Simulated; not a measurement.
**Dielectric response of Li2S (110) films**

Aim: the electronic and static ε of antifluorite Li2S (110) from films of several thicknesses in a field.

Method: plane-wave DFT, PBE, built-in PAW, in the first sound run; inputs show where later runs differ.

Report form: the programs' logs are mostly left out.

### 1. The structure

The cell holds 12 atoms: 4 S and 8 Li. Cell: a = 4.045 Å, b = 5.720 Å, c = 24.067 Å, α = 90.0°, β = 90.0°, γ = 90.0°. It derives from Li2S (antifluorite Li2S). Vacuum lies along c.

### 2. Relaxing the slab, 12 atoms, units 4

The structure is relaxed first, because levels and dipoles at a surface follow the positions of the outer atoms.

input.yaml

```yaml
crystal:
  lattice:
    - [4.04465079, 0.0, 0.0]
    - [0.0, 5.72, 0.0]
    - [0.0, 0.0, 24.0669761826]
  atoms:
    - { symbol: S, position: [0.5, 0.5, 0.3739564095] }
    - { symbol: Li, position: [0.0, 0.75, 0.3739564095] }
    - { symbol: Li, position: [0.0, 0.25, 0.3739564095] }
    - { symbol: S, position: [0.0, 0.0, 0.4579854698] }
    - { symbol: Li, position: [0.5, 0.25, 0.4579854698] }
    - { symbol: Li, position: [0.5, 0.75, 0.4579854698] }
    - { symbol: S, position: [0.5, 0.5, 0.5420145302] }
    - { symbol: Li, position: [0.0, 0.75, 0.5420145302] }
    - { symbol: Li, position: [0.0, 0.25, 0.5420145302] }
    - { symbol: S, position: [0.0, 0.0, 0.6260435905] }
    - { symbol: Li, position: [0.5, 0.25, 0.6260435905] }
    - { symbol: Li, position: [0.5, 0.75, 0.6260435905] }
kpoints:
  mp_grid: { grid: [6, 6, 1] }
hamiltonian:
  xc: pbe
scf:
  occupations: { method: fixed }
  convergence: { dr2_threshold: 1.0e-09 }
efield:
  axis: 3
  dipole_correction: true
  ramp_position: 0.97
  ramp_width: 0.06
relax:
  f_tol: 0.003
  max_steps: 100
output:
  eigenvalues: true
  write_potential: true
  write_density: true
  volumetric_format: npy
```

Command:

```sh
> dft run input.yaml --threads 4 --pin off --max-ram 12288MiB --backend cpu --events-out ev --progress --plain --runs-dir out
```

Elapsed: 61 s, on 4 threads of Arm Neoverse V1, shared host; peak memory 0.97 GiB; 4 min of CPU time.

Step by step:

```csv
step,energy less that of the first step (eV),largest force component (eV/Å)
1,0.0000,0.6921
2,-0.2874,0.1570
3,-0.3065,0.0774
4,-0.3096,0.0242
5,-0.3097,0.0116
6,-0.3098,0.0003
```

The run keeps the 4 symmetry operations that it works with, so distortions that break them were not tested.

The atoms that moved most (Å):

```csv
atom,dx,dy,dz,length
Li12,0.000,0.155,-0.137,0.207
Li11,0.000,-0.155,-0.137,0.207
Li3,0.000,0.155,0.137,0.207
Li2,0.000,-0.155,0.137,0.207
S1,0.000,0.000,0.075,0.075
S10,0.000,0.000,-0.075,0.075
S7,0.000,0.000,0.054,0.054
S4,0.000,0.000,-0.054,0.054
```

Numbers from this step:

- gap on the k-mesh: 3.610 eV
- dipole along the normal: -5.13e-7 e·Å
- ionisation energy, upper face: 5.401 eV
- electron affinity, upper face: 1.791 eV

Running mean over 2.022 Å of the planar mean; the ramp of the sawtooth is left out. The electron's electrostatic potential energy less the highest filled level by z:

```csv
z (Å),electron's electrostatic potential energy less the highest filled level (eV)
3,5.40
4,5.40
5,5.40
6,5.38
7,5.15
8,2.60
9,-0.479
10,-1.05
11,-0.630
12,-0.466
13,-0.616
14,-1.05
15,-0.537
16,2.30
17,5.10
18,5.38
19,5.40
20,5.40
21,5.40
```

The relaxation took 6 steps and lowered the energy by 0.31 eV; the largest force on the free atoms ends at 2.9e-4 eV/Å.

The gap is 3.61 eV, with the valence edge 5.40 eV and the conduction edge 1.79 eV under the upper vacuum level.

### 3. Atoms held, 12 atoms, units 4, field 0.05 V/Å

A sawtooth potential applies the field, turning back in the middle of the vacuum. With the dipole correction the typed value is the field outside the slab. The induced dipole is small, so the SCF threshold is tight.

input.yaml

```yaml
crystal:
  lattice:
    - [4.04465079, 0.0, 0.0]
    - [0.0, 5.72, 0.0]
    - [0.0, 0.0, 24.0669761826]
  atoms:
    - { symbol: S, position: [0.5, 0.5, 0.377069751] }
    - { symbol: Li, position: [0.0, 0.7229570708, 0.3796633694] }
    - { symbol: Li, position: [0.0, 0.2770429292, 0.3796633694] }
    - { symbol: S, position: [0.0, 0.0, 0.4557444502] }
    - { symbol: Li, position: [0.5, 0.2513921011, 0.4583795216] }
    - { symbol: Li, position: [0.5, 0.7486078989, 0.4583795216] }
    - { symbol: S, position: [0.5, 0.5, 0.5442555536] }
    - { symbol: Li, position: [0.0, 0.7513920997, 0.5416204775] }
    - { symbol: Li, position: [0.0, 0.2486079003, 0.5416204775] }
    - { symbol: S, position: [0.0, 0.0, 0.6229302508] }
    - { symbol: Li, position: [0.5, 0.2229570731, 0.6203366288] }
    - { symbol: Li, position: [0.5, 0.7770429269, 0.6203366288] }
kpoints:
  mp_grid: { grid: [6, 6, 1] }
hamiltonian:
  xc: pbe
scf:
  occupations: { method: fixed }
  convergence: { dr2_threshold: 1.0e-10 }
efield:
  axis: 3
  dipole_correction: true
  ramp_position: 0.97
  ramp_width: 0.06
  amplitude: 0.05
output:
  write_potential: true
  write_density: true
  volumetric_format: npy
```

Run time: 12 s. Hardware: 4 threads; peak memory 0.96 GiB; 44 s of CPU time.

Numbers from this step:

```
gap on the k-mesh       : 3.594 eV
dipole along the normal : 0.04269 e·Å
```

The dipole is 0.0427 e·Å, and the gap on the mesh 3.594 eV.

### 4. Atoms held, 12 atoms, units 4, field -0.05 V/Å

input.yaml, as its differences from that of step 3:

```diff
@@ -30,3 +30,3 @@
   ramp_width: 0.06
-  amplitude: 0.05
+  amplitude: -0.05
 output:
```

Wall time 12 s (4 threads); peak memory 0.96 GiB; 44 s of CPU time.

The dipole is -0.0427 e·Å, and the gap on the mesh 3.594 eV.

### 5. Response with the atoms held, 12 atoms, units 4

This step: plane-wave DFT, PBE, built-in PAW; response to a field along the normal, atoms held.

The two fields give this film's response with the atoms held: the electronic part.

Numbers from this step:

```yaml
equivalent_conductor_thickness_p_eps_0ae: 6.678 Å
distance_between_the_outer_atoms: 5.917 Å
thickness: 8.089 Å
```

Local field over the applied field, running mean. From the potentials at -0.05 and 0.05 V/Å; running mean over 2.022 Å, taken twice. Table of local field over applied field by z:

z (Å), local field over applied field and a bar from the least value:
```
        5      0.992 ##############################
        6      0.954 #############################
        7      0.811 #######################
        8      0.545 #############
        9      0.296 ###
       10      0.209 
       11      0.243 #
       12      0.273 ##
       13      0.246 #
       14      0.209 
       15      0.284 ###
       16      0.525 ############
       17      0.796 ######################
       18      0.948 ############################
       19      0.991 ##############################
```

Electrons, planar mean, per unit field. Table of induced electron density by z:

```csv
z (Å),induced electron density (e/Å³ per V/Å)
4.16,4.1e-6
4.61,1.1e-5
5.05,2.8e-5
5.50,7.0e-5
5.79,1.3e-4
6.24,2.9e-4
6.69,6.2e-4
7.13,0.00124
7.58,0.00215
8.02,0.00272
8.47,0.00181
8.91,8.9e-4
9.21,7.9e-4
9.66,3.4e-4
10.10,-7.1e-4
10.55,-9.6e-4
10.99,-2.2e-4
11.44,-1.2e-5
11.88,-5.0e-6
12.18,5.0e-6
12.63,1.2e-5
13.07,2.2e-4
13.52,9.6e-4
13.96,7.1e-4
14.41,-3.4e-4
14.86,-7.9e-4
15.15,-8.9e-4
15.60,-0.00181
16.04,-0.00272
16.49,-0.00215
16.94,-0.00124
17.38,-6.2e-4
17.83,-2.9e-4
18.27,-1.3e-4
18.57,-7.0e-5
19.02,-2.8e-5
19.46,-1.1e-5
19.91,-4.1e-6
```

By hand: between -0.05 and 0.05 V/Å the dipole changes by 0.08539 e·Å, a slope of 0.8539 e·Å²/V. A perfect conductor of thickness t has p = ε₀AEt, so t = 180.95 × 0.8539 / 23.135 = 6.68 Å (e/ε₀ = 180.95 V·Å, A in Å²).

The induced dipole is that of a conductor 6.68 Å thick.

### 6. Field on, atoms free, 12 atoms, field 0.05 V/Å

This step: plane-wave DFT, PBE, built-in PAW.

Now the atoms may follow the field. A weak field makes forces of meV/Å to tens of meV/Å, so the force tolerance is set well below the usual one.

input.yaml, as its differences from that of step 4:

```diff
@@ -30,3 +30,6 @@
   ramp_width: 0.06
-  amplitude: -0.05
+  amplitude: 0.05
+relax:
+  f_tol: 0.0006
+  max_steps: 70
 output:
```

Run time: 24 s. Hardware: 4 threads; peak memory 0.89 GiB; 93 s of CPU time.

No atom moved by 0.005 Å in the relaxation.

This step gave:

- gap on the k-mesh: 3.605 eV
- dipole along the normal: 0.05098 e·Å

The relaxation took 4 steps and lowered the energy by 2.1e-4 eV; the largest force on the free atoms ends at 3.2e-5 eV/Å.

The dipole is 0.0510 e·Å, and the gap on the mesh 3.605 eV.

### 7. Relaxing in the field, 12 atoms, field -0.05 V/Å

The opposite sign, again from the field-free geometry; the difference of the two cancels what relaxes without a field.

input.yaml, as its differences from that of step 6:

```diff
@@ -30,3 +30,3 @@
   ramp_width: 0.06
-  amplitude: 0.05
+  amplitude: -0.05
 relax:
```

Run time: 24 s. Hardware: 4 threads; peak memory 0.9 GiB; 92 s of CPU time.

No atom moved by 0.005 Å in the relaxation.

The relaxation took 4 steps and lowered the energy by 2.1e-4 eV; the largest force on the free atoms ends at 3.2e-5 eV/Å.

The dipole is -0.0510 e·Å, and the gap on the mesh 3.605 eV.

### 8. Response with the atoms relaxed, 12 atoms, units 4

This step: plane-wave DFT, PBE, built-in PAW; response to a field along the normal, atoms relaxed.

The two relaxed runs give the static response.

This step gave:

```
equivalent conductor thickness p/(ε₀AE) : 7.975 Å
```

Local field over the applied field, running mean. From the potentials at -0.05 and 0.05 V/Å; running mean over 2.022 Å, taken twice. Local field over applied field against z:

z (Å), local field over applied field and a bar:
```
        5      0.992 ##############################
        6      0.943 ############################
        7      0.740 ######################
        8      0.429 ############
        9      0.158 ###
       10      0.065 
       11      0.130 ##
       12      0.170 ###
       13      0.136 ##
       14      0.066 
       15      0.142 ###
       16      0.407 ###########
       17      0.722 #####################
       18      0.935 ############################
       19      0.991 ##############################
```

The induced dipole is that of a conductor 7.97 Å thick.

### 9. Relaxing the slab, 18 atoms, units 6

This step: plane-wave DFT, PBE, built-in PAW.

System of this step: Li2S (110), 6 units. The cell holds 18 atoms: 6 S and 12 Li. Its edges and angles: a = 4.045 Å, b = 5.720 Å, c = 28.112 Å, α = 90.0°, β = 90.0°, γ = 90.0°. It derives from Li2S (antifluorite Li2S). Vacuum lies along c.

The next thickness, treated alike, so that differences show the interior and the faces cancel.

input.yaml

```yaml
crystal:
  lattice:
    - [4.04465079, 0.0, 0.0]
    - [0.0, 5.72, 0.0]
    - [0.0, 0.0, 28.111626971]
  atoms:
    - { symbol: S, position: [0.5, 0.5, 0.3201522277] }
    - { symbol: Li, position: [0.0, 0.75, 0.3201522277] }
    - { symbol: Li, position: [0.0, 0.25, 0.3201522277] }
    - { symbol: S, position: [0.0, 0.0, 0.3920913366] }
    - { symbol: Li, position: [0.5, 0.25, 0.3920913366] }
    - { symbol: Li, position: [0.5, 0.75, 0.3920913366] }
    - { symbol: S, position: [0.5, 0.5, 0.4640304455] }
    - { symbol: Li, position: [0.0, 0.75, 0.4640304455] }
    - { symbol: Li, position: [0.0, 0.25, 0.4640304455] }
    - { symbol: S, position: [0.0, 0.0, 0.5359695545] }
    - { symbol: Li, position: [0.5, 0.25, 0.5359695545] }
    - { symbol: Li, position: [0.5, 0.75, 0.5359695545] }
    - { symbol: S, position: [0.5, 0.5, 0.6079086634] }
    - { symbol: Li, position: [0.0, 0.75, 0.6079086634] }
    - { symbol: Li, position: [0.0, 0.25, 0.6079086634] }
    - { symbol: S, position: [0.0, 0.0, 0.6798477723] }
    - { symbol: Li, position: [0.5, 0.25, 0.6798477723] }
    - { symbol: Li, position: [0.5, 0.75, 0.6798477723] }
kpoints:
  mp_grid: { grid: [6, 6, 1] }
hamiltonian:
  xc: pbe
scf:
  occupations: { method: fixed }
  convergence: { dr2_threshold: 1.0e-09 }
efield:
  axis: 3
  dipole_correction: true
  ramp_position: 0.97
  ramp_width: 0.06
relax:
  f_tol: 0.003
  max_steps: 100
output:
  eigenvalues: true
  write_potential: true
  write_density: true
  volumetric_format: npy
  elf: true
```

The job ended after 1.8 min (4 threads; peak memory 1.3 GiB; 7.2 min of CPU time).

Relaxation path:

```csv
step,energy less that of the first step (eV),largest force component (eV/Å)
1,0.0000,0.7069
2,-0.2883,0.1402
3,-0.3066,0.0580
4,-0.3093,0.0090
5,-0.3093,0.0092
6,-0.3094,0.0004
```

Forces are held to the 4 operations that the run works with; a distortion that breaks them can't arise in this run.

The atoms that moved most (Å):

```csv
atom,dx,dy,dz,length
Li3,0.000,0.155,0.146,0.213
Li2,0.000,-0.155,0.146,0.213
Li17,0.000,-0.155,-0.146,0.213
Li18,0.000,0.155,-0.146,0.213
S16,0.000,0.000,-0.072,0.072
S1,0.000,0.000,0.072,0.072
S4,0.000,0.000,-0.033,0.033
S13,0.000,0.000,0.033,0.033
```

The relaxation took 6 steps and lowered the energy by 0.31 eV; the largest force on the free atoms ends at 3.8e-4 eV/Å.

The gap is 3.62 eV, with the valence edge 5.42 eV and the conduction edge 1.81 eV under the upper vacuum level.

### 10. Atoms held, 18 atoms, units 6, field 0.05 V/Å

input.yaml

```yaml
crystal:
  lattice:
    - [4.04465079, 0.0, 0.0]
    - [0.0, 5.72, 0.0]
    - [0.0, 0.0, 28.111626971]
  atoms:
    - { symbol: S, position: [0.5, 0.5, 0.3227082209] }
    - { symbol: Li, position: [0.0, 0.722871501, 0.3253287327] }
    - { symbol: Li, position: [0.0, 0.277128499, 0.3253287327] }
    - { symbol: S, position: [0.0, 0.0, 0.3909021137] }
    - { symbol: Li, position: [0.5, 0.2520697197, 0.3925297538] }
    - { symbol: Li, position: [0.5, 0.7479302803, 0.3925297538] }
    - { symbol: S, position: [0.5, 0.5, 0.4649521805] }
    - { symbol: Li, position: [0.0, 0.7494276884, 0.4639353317] }
    - { symbol: Li, position: [0.0, 0.2505723116, 0.4639353317] }
    - { symbol: S, position: [0.0, 0.0, 0.5350478191] }
    - { symbol: Li, position: [0.5, 0.2494276886, 0.5360646687] }
    - { symbol: Li, position: [0.5, 0.7505723114, 0.5360646687] }
    - { symbol: S, position: [0.5, 0.5, 0.6090978858] }
    - { symbol: Li, position: [0.0, 0.752069719, 0.6074702464] }
    - { symbol: Li, position: [0.0, 0.247930281, 0.6074702464] }
    - { symbol: S, position: [0.0, 0.0, 0.6772917787] }
    - { symbol: Li, position: [0.5, 0.2228715008, 0.6746712674] }
    - { symbol: Li, position: [0.5, 0.7771284992, 0.6746712674] }
kpoints:
  mp_grid: { grid: [6, 6, 1] }
hamiltonian:
  xc: pbe
scf:
  occupations: { method: fixed }
  convergence: { dr2_threshold: 1.0e-10 }
efield:
  axis: 3
  dipole_correction: true
  ramp_position: 0.97
  ramp_width: 0.06
  amplitude: 0.05
output:
  write_potential: true
  write_density: true
  volumetric_format: npy
```

Elapsed: 22 s, on 4 threads; peak memory 1.3 GiB.

The dipole is 0.0618 e·Å, and the gap on the mesh 3.561 eV.

### 11. Atoms held, 18 atoms, units 6, field -0.05 V/Å

input.yaml, as its differences from that of step 10:

```diff
@@ -36,3 +36,3 @@
   ramp_width: 0.06
-  amplitude: 0.05
+  amplitude: -0.05
 output:
```

The job ended after 22 s (4 threads; peak memory 1.3 GiB).

The dipole is -0.0618 e·Å, and the gap on the mesh 3.561 eV.

### 12. Response with the atoms held, 18 atoms, units 6

This step: plane-wave DFT, PBE, built-in PAW; response to a field along the normal, atoms held.

Local field over the applied field, running mean. From the potentials at -0.05 and 0.05 V/Å; running mean over 2.022 Å, taken twice. Local field over applied field against z:

```csv
z (Å),local field over applied field
4.5,0.997
5.0,0.992
5.5,0.980
6.0,0.954
6.5,0.900
7.0,0.811
7.5,0.688
8.0,0.545
8.5,0.406
9.0,0.299
9.5,0.235
10.0,0.215
10.5,0.225
11.0,0.244
11.5,0.260
12.0,0.267
12.5,0.265
13.0,0.258
13.5,0.251
14.0,0.248
14.5,0.250
15.0,0.256
15.5,0.263
16.0,0.267
16.5,0.263
17.0,0.248
17.5,0.229
18.0,0.215
18.5,0.227
19.0,0.280
19.5,0.378
20.0,0.512
20.5,0.657
21.0,0.786
21.5,0.883
22.0,0.944
22.5,0.976
23.0,0.991
23.5,0.996
24.0,0.999
```

The induced dipole is that of a conductor 9.67 Å thick.

### 13. Relaxation, 27 atoms, units 9

This step: plane-wave DFT, PBE, built-in PAW.

System of this step: Li2S (110), 9 units. The cell holds 27 atoms: 9 S and 18 Li. Its edges and angles: a = 4.045 Å, b = 5.720 Å, c = 34.179 Å, α = 90.0°, β = 90.0°, γ = 90.0°. It derives from Li2S (antifluorite Li2S). Vacuum lies along c.

input.yaml

```yaml
crystal:
  lattice:
    - [4.04465079, 0.0, 0.0]
    - [0.0, 5.72, 0.0]
    - [0.0, 0.0, 34.1786031535]
  atoms:
    - { symbol: S, position: [0.5, 0.5, 0.2633226396] }
    - { symbol: Li, position: [0.0, 0.75, 0.2633226396] }
    - { symbol: Li, position: [0.0, 0.25, 0.2633226396] }
    - { symbol: S, position: [0.0, 0.0, 0.3224919797] }
    - { symbol: Li, position: [0.5, 0.25, 0.3224919797] }
    - { symbol: Li, position: [0.5, 0.75, 0.3224919797] }
    - { symbol: S, position: [0.5, 0.5, 0.3816613198] }
    - { symbol: Li, position: [0.0, 0.75, 0.3816613198] }
[... 15 atom lines left out ...]
    - { symbol: Li, position: [0.5, 0.75, 0.6775080203] }
    - { symbol: S, position: [0.5, 0.5, 0.7366773604] }
    - { symbol: Li, position: [0.0, 0.75, 0.7366773604] }
    - { symbol: Li, position: [0.0, 0.25, 0.7366773604] }
kpoints:
  mp_grid: { grid: [6, 6, 1] }
hamiltonian:
  xc: pbe
scf:
  occupations: { method: fixed }
  convergence: { dr2_threshold: 1.0e-09 }
efield:
  axis: 3
  dipole_correction: true
  ramp_position: 0.97
  ramp_width: 0.06
relax:
  f_tol: 0.003
  max_steps: 100
output:
  eigenvalues: true
  dos: { projected: true, e_range: [-7, 7] }
  write_potential: true
  write_density: true
  volumetric_format: npy
checkpoint:
  write: rel9.run
  compress: false
  write_wavefunctions: false
```

It took 3.8 min on 4 threads; peak memory 2 GiB.

The steps of the relaxation:

```csv
step,energy less that of the first step (eV),largest force component (eV/Å)
1,0.0000,0.7083
2,-0.2885,0.1393
3,-0.3059,0.0536
4,-0.3084,0.0271
5,-0.3087,0.0096
6,-0.3088,0.0007
```

The run keeps the 4 symmetry operations that it works with, so distortions that break them were not tested.

The atoms that moved most (Å):

```csv
atom,dx,dy,dz,length
Li27,0.000,0.155,-0.156,0.220
Li26,0.000,-0.155,-0.156,0.220
Li2,0.000,-0.155,0.156,0.220
Li3,0.000,0.155,0.156,0.220
S25,0.000,0.000,-0.080,0.080
S1,0.000,0.000,0.080,0.080
S7,0.000,0.000,0.029,0.029
S19,0.000,0.000,-0.029,0.029
```

Running mean over 2.022 Å of the planar mean; the ramp of the sawtooth is left out. The electron's electrostatic potential energy less the highest filled level by z:

```csv
z (Å),electron's electrostatic potential energy less the highest filled level (eV)
4,5.43
5,5.43
6,5.41
7,5.18
8,2.67
9,-0.483
10,-1.02
11,-0.625
12,-0.556
13,-0.637
14,-0.670
15,-0.614
16,-0.640
17,-0.631
18,-0.643
19,-0.613
20,-0.665
21,-0.644
22,-0.564
23,-0.595
24,-1.01
25,-0.610
26,1.85
27,5.03
28,5.40
29,5.43
30,5.43
```

The relaxation took 6 steps and lowered the energy by 0.31 eV; the largest force on the free atoms ends at 6.6e-4 eV/Å.

The gap is 3.51 eV, with the valence edge 5.43 eV and the conduction edge 1.92 eV under the upper vacuum level.

### 14. Single point, 27 atoms, units 9, field 0.05 V/Å

input.yaml

```yaml
crystal:
  lattice:
    - [4.04465079, 0.0, 0.0]
    - [0.0, 5.72, 0.0]
    - [0.0, 0.0, 34.1786031535]
  atoms:
    - { symbol: S, position: [0.5, 0.5, 0.2656653126] }
    - { symbol: Li, position: [0.0, 0.7228498754, 0.2678883411] }
    - { symbol: Li, position: [0.0, 0.2771501246, 0.2678883411] }
    - { symbol: S, position: [0.0, 0.0, 0.3218975195] }
    - { symbol: Li, position: [0.5, 0.2521726869, 0.3231142437] }
    - { symbol: Li, position: [0.5, 0.7478273131, 0.3231142437] }
    - { symbol: S, position: [0.5, 0.5, 0.3825142011] }
    - { symbol: Li, position: [0.0, 0.7492859523, 0.3819613431] }
[... 15 atom lines left out ...]
    - { symbol: Li, position: [0.5, 0.7478273125, 0.6768857561] }
    - { symbol: S, position: [0.5, 0.5, 0.7343346873] }
    - { symbol: Li, position: [0.0, 0.7228498757, 0.7321116587] }
    - { symbol: Li, position: [0.0, 0.2771501243, 0.7321116587] }
kpoints:
  mp_grid: { grid: [6, 6, 1] }
hamiltonian:
  xc: pbe
scf:
  occupations: { method: fixed }
  convergence: { dr2_threshold: 1.0e-10 }
efield:
  axis: 3
  dipole_correction: true
  ramp_position: 0.97
  ramp_width: 0.06
  amplitude: 0.05
output:
  write_potential: true
  write_density: true
  volumetric_format: npy
```

Wall time 48 s (4 threads); peak memory 2.1 GiB; 3.1 min of CPU time.

The dipole is 0.0905 e·Å, and the gap on the mesh 3.425 eV.

[end of part 1 of 2]

[Logs are printed without paths, hosts, clocks, repeated set-up lines and the standing remarks that a program may print on its own settings, such as how far it seeks lower states.]

[Hosts, paths, dates, database ids (printed as entryN), source tags and the programs' standing remarks are cut or masked in the printed files.]

[Maps of the electrostatic potential energy from the program leave out the sawtooth potential of an applied field or a dipole correction, so their vacuum need not be flat; planar profiles and work functions include it.]
